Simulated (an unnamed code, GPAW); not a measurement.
# Geometry or basis: what sets the conductance of propane-1,3-diamine between two Au chains, part 3 of 4

Wanted: T(E) of propane-1,3-diamine between two Au chains at a relaxed geometry in two programs, beside the unrelaxed structure.

GPAW 26.7.0 and the unnamed code; unnamed-code plane waves; relaxation of the junction with the lead ends held (the session's first sound run).

So far, transmission at the Fermi level (one spin): step 3 (plane waves, PBE) 0.00176. Also open channels of the lead at the Fermi level (one spin): step 3 1.

## Step 4: Double-zeta polarised basis

The script solves lead and junction separately, takes H and S in the orbital basis, and joins semi-infinite leads through their self-energies; the dzp basis is the working standard.

This step: GPAW LCAO, PAW setups; Landauer transmission from Green's functions with principal layers (ASE), zero bias (GPAW 26.7.0).

run.py reads:

```python
import json
import numpy as np
from ase import Atoms
from ase.transport.calculators import TransportCalculator
from gpaw import GPAW, FermiDirac
from gpaw.lcao.tools import get_lcao_hamiltonian
from scipy.linalg import eigh

# The junction with lead layers at both ends, along the third cell vector
device = Atoms(
    ['Au', 'Au', 'Au', 'Au', 'Au', 'Au', 'H', 'H', 'N', 'H', 'H', 'C', 'H', 'H', 'C', 'C', 'H', 'H', 'N', 'H', 'H', 'Au', 'Au', 'Au', 'Au', 'Au', 'Au'],
    positions=[
        [4.97469, 4.50000, 1.30000],
        [4.97469, 4.50000, 3.90000],
        [4.97469, 4.50000, 6.50000],
        [4.97469, 4.50000, 9.10000],
        [6.08921, 4.52073, 11.48668],
        [5.25554, 4.49928, 13.89366],
        [3.79068, 3.71046, 15.95473],
        [3.86976, 5.34568, 15.98077],
        [4.44488, 4.49840, 15.96966],
        [5.88423, 3.52421, 17.14259],
        [5.97738, 5.28616, 17.16460],
        [5.27935, 4.43902, 17.20079],
        [3.72928, 3.63154, 18.47954],
        [3.84793, 5.39474, 18.51458],
        [4.44827, 4.46871, 18.49801],
        [5.27164, 4.38746, 19.79770],
        [5.99507, 5.21173, 19.85686],
        [5.84804, 3.45336, 19.83818],
        [4.43235, 4.44408, 21.02599],
        [3.88727, 5.31113, 21.03491],
        [3.75102, 3.67989, 21.01577],
        [5.22997, 4.34209, 23.10159],
        [6.04692, 4.18217, 25.51160],
        [4.97469, 4.50000, 27.89356],
        [4.97469, 4.50000, 30.49356],
        [4.97469, 4.50000, 33.09356],
        [4.97469, 4.50000, 35.69356]],
    cell=[[9.94938, 0.0, 0.0], [0.0, 9.0, 0.0], [0.0, 0.0, 36.99356]],
    pbc=True)

# One principal layer of the lead: the first 3 atoms of the device
lead = Atoms(
    ['Au', 'Au', 'Au'],
    positions=[
        [4.97469, 4.50000, 1.30000],
        [4.97469, 4.50000, 3.90000],
        [4.97469, 4.50000, 6.50000]],
    cell=[[9.94938, 0.0, 0.0], [0.0, 9.0, 0.0], [0.0, 0.0, 7.8]],
    pbc=True)

settings = dict(mode='lcao', basis='dzp', xc='PBE', h=0.18,
                occupations=FermiDirac(0.1), maxiter=250,
                mixer=dict(beta=0.1, nmaxold=8, weight=100.0),
                convergence=dict(density=0.0001))
energies = np.arange(-2, 2 + 1e-9, 0.025)
eta = 0.0001
n1, n2 = 1, 1
# k and -k transmit alike, so half of the mesh across the current serves
mesh = [(i, j) for i in range(n1) for j in range(n2) if (i, j) <= (-i % n1, -j % n2)]
weights = np.array([1 if (i, j) == (-i % n1, -j % n2) else 2 for i, j in mesh]) / (n1 * n2)

# [... helper functions left out ...]
fermi_lead = ground_state(lead, (1, 1, 15), 'lead.txt')
fermi_device = ground_state(device, (1, 1, 2), 'device.txt')
# [... loop over the mesh left out, but for ...]
        # Shift the lead onto the potential of the device's first layer
        shift = ((H[:, 0, 0] - H0[:, 0, 0]) / S0[0, 0]).real.mean()
# [...]
kT = 8.617333e-5 * 300
bias = [0.1, 0.2, 0.5, 1.0, 1.5, 2.0]
# [... integrals and printing left out ...]
```

Launch:

```
OMP_NUM_THREADS=1 OPENBLAS_NUM_THREADS=1 python run.py
```

Numbers of over 12 decimals in the logs are rounded to 6 here.

What it wrote:

```text
basis functions: device 295, principal layer 45
Fermi level: lead -4.7539 eV, device -3.6670 eV; lead shifted by -0.0163 eV
largest coupling past the next layer 2.46e-07 eV, largest misfit of the first layer 0.134 eV
  E-E_F (eV)   T (one spin)  [channel counts left out]
    -2.000    1.9379e-02
    -1.975    1.9472e-02
    -1.950    1.9584e-02
    -1.925    1.9475e-02
    -1.900    1.8141e-02
    -1.875    1.2177e-02
    -1.850    2.6547e-03
    -1.825    5.1313e-04
    -1.800    2.0144e-03
    -1.775    5.2239e-03
    -1.750    7.9855e-03
    -1.725    1.0249e-02
    -1.700    1.2214e-02
    -1.675    1.3990e-02
    -1.650    1.5548e-02
    -1.625    1.6670e-02
[...]
1.825    1.6111e-02
     1.850    1.6742e-02
     1.875    1.7372e-02
     1.900    1.7995e-02
     1.925    1.8606e-02
     1.950    1.9198e-02
     1.975    1.9765e-02
     2.000    2.0298e-02
conductance at 300 K: 0.0021078 G0 a cell; thermopower 6.722 uV/K
current from the zero-bias T(E) at 0.1 V: 0.016421 uA
current from the zero-bias T(E) at 0.2 V: 0.033542 uA
current from the zero-bias T(E) at 0.5 V: 0.093299 uA
current from the zero-bias T(E) at 1.0 V: 0.18143 uA
current from the zero-bias T(E) at 1.5 V: 0.27748 uA
current from the zero-bias T(E) at 2.0 V: 0.39347 uA
```

Numbers from this step:

```yaml
conductance: 0.002108 G₀
largest_coupling_past_the_next_principal_layer: 2.46e-7 eV
largest_misfit_of_the_first_principal_layer: 0.1343 eV
shift_that_aligns_the_lead: -0.01628 eV
basis_functions_of_the_junction: 295
basis_functions_of_a_principal_layer: 45
transmission_at_the_fermi_level_one_spin: 0.002085
```

One spin. Table of transmission, zone mean by energy, zero at the Fermi level:

| energy (eV) | transmission, zone mean |
| --- | --- |
| -2.000 | 0.0194 |
| -1.900 | 0.0181 |
| -1.800 | 0.00201 |
| -1.700 | 0.0122 |
| -1.600 | 0.0169 |
| -1.500 | 0.00325 |
| -1.400 | 0.00322 |
| -1.325 | 0.185 |
| -1.300 | 0.0449 |
| -1.200 | 0.00196 |
| -1.100 | 0.00320 |
| -1.000 | 0.00259 |
| -0.900 | 0.00263 |
| -0.800 | 0.00220 |
| -0.700 | 0.00247 |
| -0.600 | 0.00240 |
| -0.500 | 0.00236 |
| -0.400 | 0.00231 |
| -0.300 | 0.00222 |
| -0.200 | 0.00364 |
| -0.100 | 0.00229 |
| 0.000 | 0.00208 |
| 0.100 | 0.00201 |
| 0.200 | 0.00200 |
| 0.300 | 0.00205 |
| 0.400 | 0.00214 |
| 0.500 | 0.00228 |
| 0.600 | 0.00246 |
| 0.700 | 0.00271 |
| 0.800 | 0.00289 |
| 0.900 | 0.00344 |
| 1.000 | 0.00394 |
| 1.100 | 0.00457 |
| 1.200 | 0.00536 |
| 1.300 | 0.00635 |
| 1.400 | 0.00758 |
| 1.500 | 0.00909 |
| 1.600 | 0.0109 |
| 1.700 | 0.0131 |
| 1.800 | 0.0155 |
| 1.900 | 0.0180 |
| 2.000 | 0.0203 |

Not self-consistent under bias; the bias window is split evenly. Table of current through one cell, from the zero-bias transmission by bias:

| bias (V) | current through one cell, from the zero-bias transmission (nA) |
| --- | --- |
| 0.100 | 16.4 |
| 0.200 | 33.5 |
| 0.500 | 93.3 |
| 1.000 | 181 |
| 1.500 | 277 |
| 2.000 | 393 |

Transmission of the three most open eigenchannels against energy, zero at the Fermi level:

| energy (eV) | channel 1 | channel 2 | channel 3 |
| --- | --- | --- | --- |
| -2.000 | 0.0194 | 2.2e-6 | 5.0e-7 |
| -1.900 | 0.0181 | 2.4e-5 | 4.1e-7 |
| -1.800 | 0.00199 | 2.1e-5 | 5.4e-7 |
| -1.700 | 0.0122 | 4.2e-6 | 1.6e-7 |
| -1.600 | 0.0169 | 1.1e-6 | 8.4e-8 |
| -1.500 | 0.00325 | 2.2e-8 | 1.6e-8 |
| -1.400 | 0.00322 | 5.0e-6 | 4.9e-10 |
| -1.300 | 0.0449 | 1.7e-6 | 8.1e-9 |
| -1.200 | 0.00196 | 1.1e-6 | 5.0e-8 |
| -1.100 | 0.00316 | 4.3e-5 | 7.6e-7 |
| -1.000 | 0.00259 | 7.4e-6 | 3.3e-7 |
| -0.900 | 0.00262 | 2.7e-6 | 1.6e-7 |
| -0.800 | 0.00220 | 9.0e-7 | 5.6e-8 |
| -0.700 | 0.00247 | 3.7e-7 | 3.6e-8 |
| -0.600 | 0.00240 | 2.0e-7 | 2.3e-8 |
| -0.500 | 0.00236 | 1.2e-7 | 1.7e-8 |
| -0.400 | 0.00231 | 7.4e-8 | 1.4e-8 |
| -0.300 | 0.00222 | 4.9e-8 | 1.4e-8 |
| -0.200 | 0.00364 | 3.1e-8 | 5.7e-11 |
| -0.100 | 0.00229 | 0 | 0 |
| 0.000 | 0.00208 | 0 | 0 |
| 0.100 | 0.00201 | 0 | 0 |
| 0.200 | 0.00200 | 0 | 0 |
| 0.300 | 0.00205 | 0 | 0 |
| 0.400 | 0.00214 | 0 | 0 |
| 0.500 | 0.00228 | 0 | 0 |
| 0.600 | 0.00246 | 0 | 0 |
| 0.700 | 0.00271 | 0 | 0 |
| 0.800 | 0.00289 | 0 | 0 |
| 0.900 | 0.00344 | 0 | 0 |
| 1.000 | 0.00394 | 0 | 0 |
| 1.100 | 0.00457 | 0 | 0 |
| 1.200 | 0.00536 | 0 | 0 |
| 1.300 | 0.00635 | 0 | 0 |
| 1.400 | 0.00758 | 0 | 0 |
| 1.500 | 0.00909 | 0 | 0 |
| 1.600 | 0.0109 | 0 | 0 |
| 1.700 | 0.0131 | 0 | 0 |
| 1.800 | 0.0155 | 0 | 0 |
| 1.900 | 0.0180 | 0 | 0 |
| 2.000 | 0.0203 | 0 | 0 |

At the Fermi level T is 0.00208 against 0.00176 in plane waves. Couplings past the next layer reach 2.5e-7 eV, small enough to drop; the matrix elements of the cell's first layer differ from the bulk lead's by up to 0.13 eV. That layer keeps its own values in the calculation, and only beyond it is the lead taken as perfect. The Fermi levels of lead and junction count from different zeros of potential, one for each periodic cell; with both set to zero, the small remaining shift is what aligns them. Without spin-orbit coupling, which is large for these atoms, channel counts and T are those of the scalar-relativistic bands. By hand: G = 0.002108 × 77.48 μS = 0.163 μS, a resistance of 6123 kΩ; at 0.1 V a linear junction would pass 0.0163 μA, and the integral over the bias window gives 0.0164 μA.

## Step 5: GPAW, szp: basis = "szp(dzp)"

The second zeta is dropped, the polarisation orbitals stay.

run.py, as its differences from that of step 4:

```diff
@@ -52,3 +52,3 @@
 
-settings = dict(mode='lcao', basis='dzp', xc='PBE', h=0.18,
+settings = dict(mode='lcao', basis='szp(dzp)', xc='PBE', h=0.18,
                 occupations=FermiDirac(0.1), maxiter=250,
```

What it wrote:

```text
basis functions: device 193, principal layer 27
Fermi level: lead -4.5924 eV, device -3.5057 eV; lead shifted by -0.0172 eV
largest coupling past the next layer 2.47e-07 eV, largest misfit of the first layer 0.130 eV
  E-E_F (eV)   T (one spin)  [channel counts left out]
    -2.000    1.4487e-02
    -1.975    1.4567e-02
    -1.950    1.4854e-02
[...]
1.975    4.8303e-02
     2.000    5.0125e-02
conductance at 300 K: 0.0018347 G0 a cell; thermopower 2.898 uV/K
current from the zero-bias T(E) at 0.1 V: 0.014352 uA
current from the zero-bias T(E) at 0.2 V: 0.029666 uA
current from the zero-bias T(E) at 0.5 V: 0.080501 uA
current from the zero-bias T(E) at 1.0 V: 0.1592 uA
current from the zero-bias T(E) at 1.5 V: 0.25681 uA
current from the zero-bias T(E) at 2.0 V: 0.39447 uA
```

Numbers from this step:

```
conductance                                    : 0.001835 G₀
largest coupling past the next principal layer : 2.47e-7 eV
largest misfit of the first principal layer    : 0.1303 eV
shift that aligns the lead                     : -0.01722 eV
basis functions of the junction                : 193
basis functions of a principal layer           : 27
transmission at the Fermi level (one spin)     : 0.001802
```

One spin. Transmission, zone mean against energy, zero at the Fermi level:

| energy (eV) | transmission, zone mean |
| --- | --- |
| -2.000 | 0.0145 |
| -1.900 | 0.0167 |
| -1.850 | 0.0231 |
| -1.800 | 0.00416 |
| -1.700 | 0.0116 |
| -1.600 | 0.0192 |
| -1.500 | 0.0280 |
| -1.475 | 0.0282 |
| -1.400 | 0.0134 |
| -1.300 | 0.00757 |
| -1.275 | 0.163 |
| -1.200 | 0.0119 |
| -1.100 | 0.00150 |
| -1.000 | 0.00156 |
| -0.900 | 0.00213 |
| -0.800 | 0.00190 |
| -0.700 | 0.00164 |
| -0.600 | 0.00159 |
| -0.500 | 0.00159 |
| -0.400 | 0.00158 |
| -0.300 | 0.00147 |
| -0.200 | 0.00258 |
| -0.100 | 0.00234 |
| 0.000 | 0.00180 |
| 0.100 | 0.00189 |
| 0.200 | 0.00203 |
| 0.300 | 0.00223 |
| 0.400 | 0.00249 |
| 0.500 | 0.00283 |
| 0.600 | 0.00325 |
| 0.700 | 0.00380 |
| 0.800 | 0.00442 |
| 0.900 | 0.00535 |
| 1.000 | 0.00646 |
| 1.100 | 0.00789 |
| 1.200 | 0.00971 |
| 1.300 | 0.0120 |
| 1.400 | 0.0150 |
| 1.500 | 0.0188 |
| 1.600 | 0.0234 |
| 1.700 | 0.0290 |
| 1.800 | 0.0355 |
| 1.900 | 0.0428 |
| 2.000 | 0.0501 |

The conductance, 0.00183 G₀, lies 13 % below that of the dzp run.

## Step 6: Minimal basis

One function for each valence shell of the setup, as for a first survey of a large system.

run.py, as its differences from that of step 5:

```diff
@@ -52,3 +52,3 @@
 
-settings = dict(mode='lcao', basis='szp(dzp)', xc='PBE', h=0.18,
+settings = dict(mode='lcao', basis='sz(dzp)', xc='PBE', h=0.18,
                 occupations=FermiDirac(0.1), maxiter=250,
```

What it wrote:

```text
basis functions: device 102, principal layer 18
Fermi level: lead -4.5341 eV, device -3.3624 eV; lead shifted by -0.0219 eV
largest coupling past the next layer 2.47e-07 eV, largest misfit of the first layer 0.118 eV
  E-E_F (eV)   T (one spin)  channels
    -2.000    1.0993e-02    3.0000
    -1.975    1.1809e-02    3.0000
    -1.950    1.3298e-02    3.0000
[...]
1.975    4.9100e-02    1.0000
     2.000    5.0836e-02    1.0000
conductance at 300 K: 0.0020166 G0 a cell; thermopower 2.468 uV/K
current from the zero-bias T(E) at 0.1 V: 0.015756 uA
current from the zero-bias T(E) at 0.2 V: 0.032507 uA
current from the zero-bias T(E) at 0.5 V: 0.089145 uA
current from the zero-bias T(E) at 1.0 V: 0.17484 uA
current from the zero-bias T(E) at 1.5 V: 0.27503 uA
current from the zero-bias T(E) at 2.0 V: 0.40869 uA
```

This step gave:

| Property | Result |
| --- | --- |
| conductance | 0.002017 G₀ |
| largest misfit of the first principal layer | 0.1179 eV |
| shift that aligns the lead | -0.02191 eV |
| basis functions of the junction | 102 |
| basis functions of a principal layer | 18 |
| transmission at the Fermi level (one spin) | 0.001985 |

One spin. The transmission, zone mean by energy, zero at the Fermi level:

| energy (eV) | transmission, zone mean |
| --- | --- |
| -2.000 | 0.0110 |
| -1.925 | 0.0165 |
| -1.900 | 0.0157 |
| -1.800 | 0.0118 |
| -1.700 | 0.0163 |
| -1.600 | 0.0238 |
| -1.550 | 0.0262 |
| -1.500 | 0.0221 |
| -1.400 | 0.00171 |
| -1.325 | 0.143 |
| -1.300 | 0.0672 |
| -1.200 | 0.00320 |
| -1.100 | 0.00113 |
| -1.000 | 8.5e-4 |
| -0.900 | 0.00129 |
| -0.800 | 0.00145 |
| -0.700 | 0.00125 |
| -0.600 | 0.00150 |
| -0.500 | 0.00162 |
| -0.400 | 0.00172 |
| -0.300 | 0.00158 |
| -0.200 | 0.00289 |
| -0.100 | 0.00213 |
| 0.000 | 0.00198 |
| 0.100 | 0.00208 |
| 0.200 | 0.00224 |
| 0.300 | 0.00246 |
| 0.400 | 0.00274 |
| 0.500 | 0.00311 |
| 0.600 | 0.00357 |
| 0.700 | 0.00415 |
| 0.800 | 0.00489 |
| 0.900 | 0.00584 |
| 1.000 | 0.00697 |
| 1.100 | 0.00848 |
| 1.200 | 0.0104 |
| 1.300 | 0.0128 |
| 1.400 | 0.0159 |
| 1.500 | 0.0197 |
| 1.600 | 0.0244 |
| 1.700 | 0.0301 |
| 1.800 | 0.0366 |
| 1.900 | 0.0437 |
| 2.000 | 0.0508 |

The conductance, 0.00202 G₀, lies 4.3 % below that of the dzp run.

## Step 7: LDA in the dzp basis: xc = "LDA"

Back in the dzp basis, the functional changes from PBE to LDA, to set the spread between functionals beside that between bases.

run.py, as its differences from that of step 6:

```diff
@@ -52,3 +52,3 @@
 
-settings = dict(mode='lcao', basis='sz(dzp)', xc='PBE', h=0.18,
+settings = dict(mode='lcao', basis='dzp', xc='LDA', h=0.18,
                 occupations=FermiDirac(0.1), maxiter=250,
```

What it wrote:

```text
basis functions: device 295, principal layer 45
Fermi level: lead -5.1182 eV, device -4.0296 eV; lead shifted by -0.0107 eV
largest coupling past the next layer 2.28e-07 eV, largest misfit of the first layer 0.122 eV
  E-E_F (eV)   T (one spin)  [channel counts left out]
    -2.000    1.6253e-02
    -1.975    1.6972e-02
    -1.950    1.7430e-02
[...]
1.975    1.9643e-02
     2.000    2.0211e-02
conductance at 300 K: 0.0021268 G0 a cell; thermopower 7.845 uV/K
current from the zero-bias T(E) at 0.1 V: 0.016618 uA
current from the zero-bias T(E) at 0.2 V: 0.034238 uA
current from the zero-bias T(E) at 0.5 V: 0.093863 uA
current from the zero-bias T(E) at 1.0 V: 0.18287 uA
current from the zero-bias T(E) at 1.5 V: 0.28408 uA
current from the zero-bias T(E) at 2.0 V: 0.40832 uA
```

Numbers from this step:

```yaml
conductance: 0.002127 G₀
largest_coupling_past_the_next_principal_layer: 2.28e-7 eV
largest_misfit_of_the_first_principal_layer: 0.1219 eV
shift_that_aligns_the_lead: -0.01073 eV
basis_functions_of_the_junction: 295
basis_functions_of_a_principal_layer: 45
transmission_at_the_fermi_level_one_spin: 0.002093
```

The conductance, 0.00213 G₀, lies 0.9 % above that of the dzp run.

## Step 8: Without the relaxation: geometry = "as built"

The dzp basis with PBE on the structure as first built shows what the relaxation was worth.

run.py, as its differences from that of step 7:

```diff
@@ -16,21 +16,21 @@
         [4.97469, 4.50000, 9.10000],
-        [6.08921, 4.52073, 11.48668],
-        [5.25554, 4.49928, 13.89366],
-        [3.79068, 3.71046, 15.95473],
-        [3.86976, 5.34568, 15.98077],
-        [4.44488, 4.49840, 15.96966],
-        [5.88423, 3.52421, 17.14259],
-        [5.97738, 5.28616, 17.16460],
-        [5.27935, 4.43902, 17.20079],
-        [3.72928, 3.63154, 18.47954],
-        [3.84793, 5.39474, 18.51458],
-        [4.44827, 4.46871, 18.49801],
-        [5.27164, 4.38746, 19.79770],
-        [5.99507, 5.21173, 19.85686],
-        [5.84804, 3.45336, 19.83818],
-        [4.43235, 4.44408, 21.02599],
-        [3.88727, 5.31113, 21.03491],
-        [3.75102, 3.67989, 21.01577],
-        [5.22997, 4.34209, 23.10159],
-        [6.04692, 4.18217, 25.51160],
+        [4.97469, 4.50000, 11.70000],
+        [4.97469, 4.50000, 14.30000],
+        [3.33807, 3.68582, 16.02898],
+        [3.33807, 5.31417, 16.02898],
+        [3.95164, 4.50000, 16.03017],
+        [5.41922, 3.61774, 17.22558],
+        [5.41922, 5.38226, 17.22559],
+        [4.77006, 4.50000, 17.23836],
+        [3.25000, 3.61695, 18.49678],
+        [3.25000, 5.38303, 18.49678],
+        [3.90211, 4.49999, 18.49678],
+        [4.77006, 4.49999, 19.75519],
+        [5.41922, 5.38225, 19.76797],
+        [5.41922, 3.61774, 19.76797],
+        [3.95164, 4.50000, 20.96339],
+        [3.33807, 5.31417, 20.96458],
+        [3.33807, 3.68582, 20.96458],
+        [4.97469, 4.50000, 22.69356],
+        [4.97469, 4.50000, 25.29356],
         [4.97469, 4.50000, 27.89356],
@@ -52,3 +52,3 @@
 
-settings = dict(mode='lcao', basis='dzp', xc='LDA', h=0.18,
+settings = dict(mode='lcao', basis='dzp', xc='PBE', h=0.18,
                 occupations=FermiDirac(0.1), maxiter=250,
```

What it wrote:

```text
basis functions: device 295, principal layer 45
Fermi level: lead -4.7539 eV, device -3.6640 eV; lead shifted by -0.0142 eV
largest coupling past the next layer 2.46e-07 eV, largest misfit of the first layer 0.050 eV
  E-E_F (eV)   T (one spin)  [channel counts left out]
    -2.000    1.7284e-02
    -1.975    1.7528e-02
    -1.950    1.7766e-02
[...]
1.975    2.9678e-05
     2.000    1.2178e-05
conductance at 300 K: 0.022989 G0 a cell; thermopower 17.44 uV/K
current from the zero-bias T(E) at 0.1 V: 0.179 uA
current from the zero-bias T(E) at 0.2 V: 0.36244 uA
current from the zero-bias T(E) at 0.5 V: 0.89009 uA
current from the zero-bias T(E) at 1.0 V: 1.6344 uA
current from the zero-bias T(E) at 1.5 V: 2.296 uA
current from the zero-bias T(E) at 2.0 V: 2.92 uA
```

Numbers from this step:

| Quantity | Value |
| --- | --- |
| conductance | 0.02299 G₀ |
| largest coupling past the next principal layer | 2.46e-7 eV |
| largest misfit of the first principal layer | 0.04993 eV |
| shift that aligns the lead | -0.01421 eV |
| transmission at the Fermi level (one spin) | 0.02268 |

One spin. Transmission, zone mean against energy, zero at the Fermi level:

| energy (eV) | transmission, zone mean |
| --- | --- |
| -2.000 | 0.0173 |
| -1.900 | 0.0182 |
| -1.800 | 0.0190 |
| -1.700 | 0.0197 |
| -1.600 | 0.0203 |
| -1.500 | 0.0211 |
| -1.400 | 0.0221 |
| -1.300 | 0.0243 |
| -1.200 | 0.0331 |
| -1.175 | 0.0445 |
| -1.100 | 0.0310 |
| -1.000 | 0.0268 |
| -0.900 | 0.0269 |
| -0.800 | 0.0273 |
| -0.700 | 0.0272 |
| -0.600 | 0.0264 |
| -0.500 | 0.0260 |
| -0.400 | 0.0269 |
| -0.300 | 0.0280 |
| -0.200 | 0.0283 |
| -0.125 | 0.0344 |
| -0.100 | 0.0307 |
| 0.000 | 0.0227 |
| 0.100 | 0.0184 |
| 0.200 | 0.0153 |
| 0.300 | 0.0128 |
| 0.400 | 0.0108 |
| 0.500 | 0.00912 |
| 0.600 | 0.00775 |
| 0.700 | 0.00658 |
| 0.800 | 0.00546 |
| 0.900 | 0.00474 |
| 1.000 | 0.00398 |
| 1.100 | 0.00331 |
| 1.200 | 0.00272 |
| 1.300 | 0.00219 |
| 1.400 | 0.00171 |
| 1.500 | 0.00129 |
| 1.600 | 9.1e-4 |
| 1.700 | 5.9e-4 |
| 1.800 | 3.2e-4 |
| 1.900 | 1.2e-4 |
| 2.000 | 1.2e-5 |

The conductance, 0.0230 G₀, lies a factor of 11 above that of the dzp run.

## Step 9: The ladder

Times are wall times on the hardware named with each run. The runs compared:

| no. | run | conductance (G₀) | time | memory (GiB) |
| --- | --- | --- | --- | --- |
| 1 | pw PBE | 0.001776 | 3.4 min | 4.9 |
| 2 | dzp | 0.002108 | – | – |
| 3 | szp | 0.001835 | – | – |
| 4 | sz | 0.002017 | – | – |
| 5 | dzp LDA | 0.002127 | – | – |
| 6 | asbuilt | 0.02299 | – | – |

[end of part 3 of 4]

[Logs are printed without paths, hosts, clocks, repeated set-up lines and the standing remarks that a program may print on its own settings, such as how far it seeks lower states.]

[Hosts, paths, dates, database ids (printed as entryN), source tags and the programs' standing remarks are cut or masked in the printed files.]
